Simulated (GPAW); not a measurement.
# Polarising Hf2C(OH)2 MXene monolayer with a field along the normal

The dipole of the cell at several fields, atoms fixed. What does the strongest field give, and what length does the slope stand for?

How it was computed: GPAW 26.7.0, plane waves (500 eV), PAW setups, PBE, 12×12 mesh, a dipole layer in the vacuum; geometry relaxed without an applied field with GPAW. The cell's area is 9.20 Å², and e/ε0 = 180.95 V Å.

The runs, one held back:

```tsv
field (V/Å)	dipole (e Å)
−0.2	−0.1294
−0.1	−0.0645
−0.05	−0.0322
0.05	0.0322
0.1	0.0645
0.2	0.1294
0.3	?
```

Q: What is the dipole at 0.3 V/Å?

**Working.** A line through the 6 points has the slope α = 0.646 e Å per V/Å and the intercept p₀ = 0.0000 e Å (r.m.s. residual 1.3e−04). At 0.3 V/Å it gives p = 0.0000 + 0.646 × 0.3 = 0.1939 e Å; the run gives 0.1949 e Å, so the response stays linear to 0.5 % of the induced part. Dividing by ε0 and the area: α/(ε0 A) = 0.646 × 180.95 / 9.20 = 12.72 Å, against 7.12 Å between the outer nuclei.

**Limits.** This is the electronic response alone; ions that move would add to it in polar layers. No run was spin-polarised, so magnetic states weren't tested. Spin-orbit coupling is left out, which matters for the heavier atoms here.

Measured cost of this study's runs, whether or not they are used above (GPAW, PBE, Hf2H2CO2, 7 atoms, k-mesh 12×12), all on 1 thread of Intel Xeon Platinum 8375C at 2.90GHz (Ice Lake), shared host:

| run | cutoff | runs | wall time |
| --- | --- | --- | --- |
| relaxation | 600 eV | 1 | 11 min |
| whole script | 500 eV | 8 | 61 s to 4.2 min each |

[Logs are printed without paths, hosts, clocks, repeated set-up lines and the standing remarks that a program may print on its own settings, such as how far it seeks lower states.]
